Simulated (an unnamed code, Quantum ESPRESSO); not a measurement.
# puckered GeSe, 1 layer: the energy at a withheld member of a series

**Set-up.** Quantum ESPRESSO 7.5, PBE, GBRV ultrasoft. Cell and atoms are first relaxed; each strained cell is then held and the atoms relax in it. A periodic run with 15 Å of vacuum in the starting cell gives the vacuum levels, and bands follow along a path. The series steps biaxial strain. Energies count from the lowest.

```tsv
biaxial strain	energy (eV)
-4 %	0.1060
-3 %	0.0574
-2 %	0.0248
-1 %	0.0062
0 %	0.0000
1 %	0.0048
2 %	0.0191
3 %	0.0417
```

**Question.** What is the energy at 4 %?

**Fit.** The rows at 2 % and 3 % give a slope of (0.0417 − (0.0191))/(3 − (2)) = 0.0226, so a straight line gives 0.0643 eV. A parabola through these and the row at 1 % gives 0.0726 eV.

What the calculation gave: 0.0715 eV. The line misses by −0.0072 and the parabola by +0.0011 eV. The parabola does better.

Caveats: Semilocal gaps are too small; the 1×1 cell can't ripple over many cells under compression as a free sheet would. No spin-orbit coupling.

Wall times in the study that this comes from, which may hold more runs than are used here (PBE, GeSe, 4 atoms), all on 4 MPI ranks of Arm Neoverse V1, shared host:

| program | run | k-mesh | cutoff | runs | wall time |
| --- | --- | --- | --- | --- | --- |
| Quantum ESPRESSO's pw.x | relaxation of atoms | 8×8×1 | 50 Ry | 9 | 52 s to 11 min each |
| Quantum ESPRESSO's pw.x | SCF | 8×8×1 | 40 Ry | 9 | 33 to 39 s each |
| Quantum ESPRESSO's pp.x | post-processing | – | – | 9 | 1.1 s each |
| Quantum ESPRESSO's pw.x | bands at fixed density | – | 40 Ry | 9 | 57 to 61 s each |

Each time is that of one step. Some steps read the files of earlier runs, which need not all be listed here.

[Logs are printed without paths, hosts, clocks, repeated set-up lines and the standing remarks that a program may print on its own settings, such as how far it seeks lower states.]
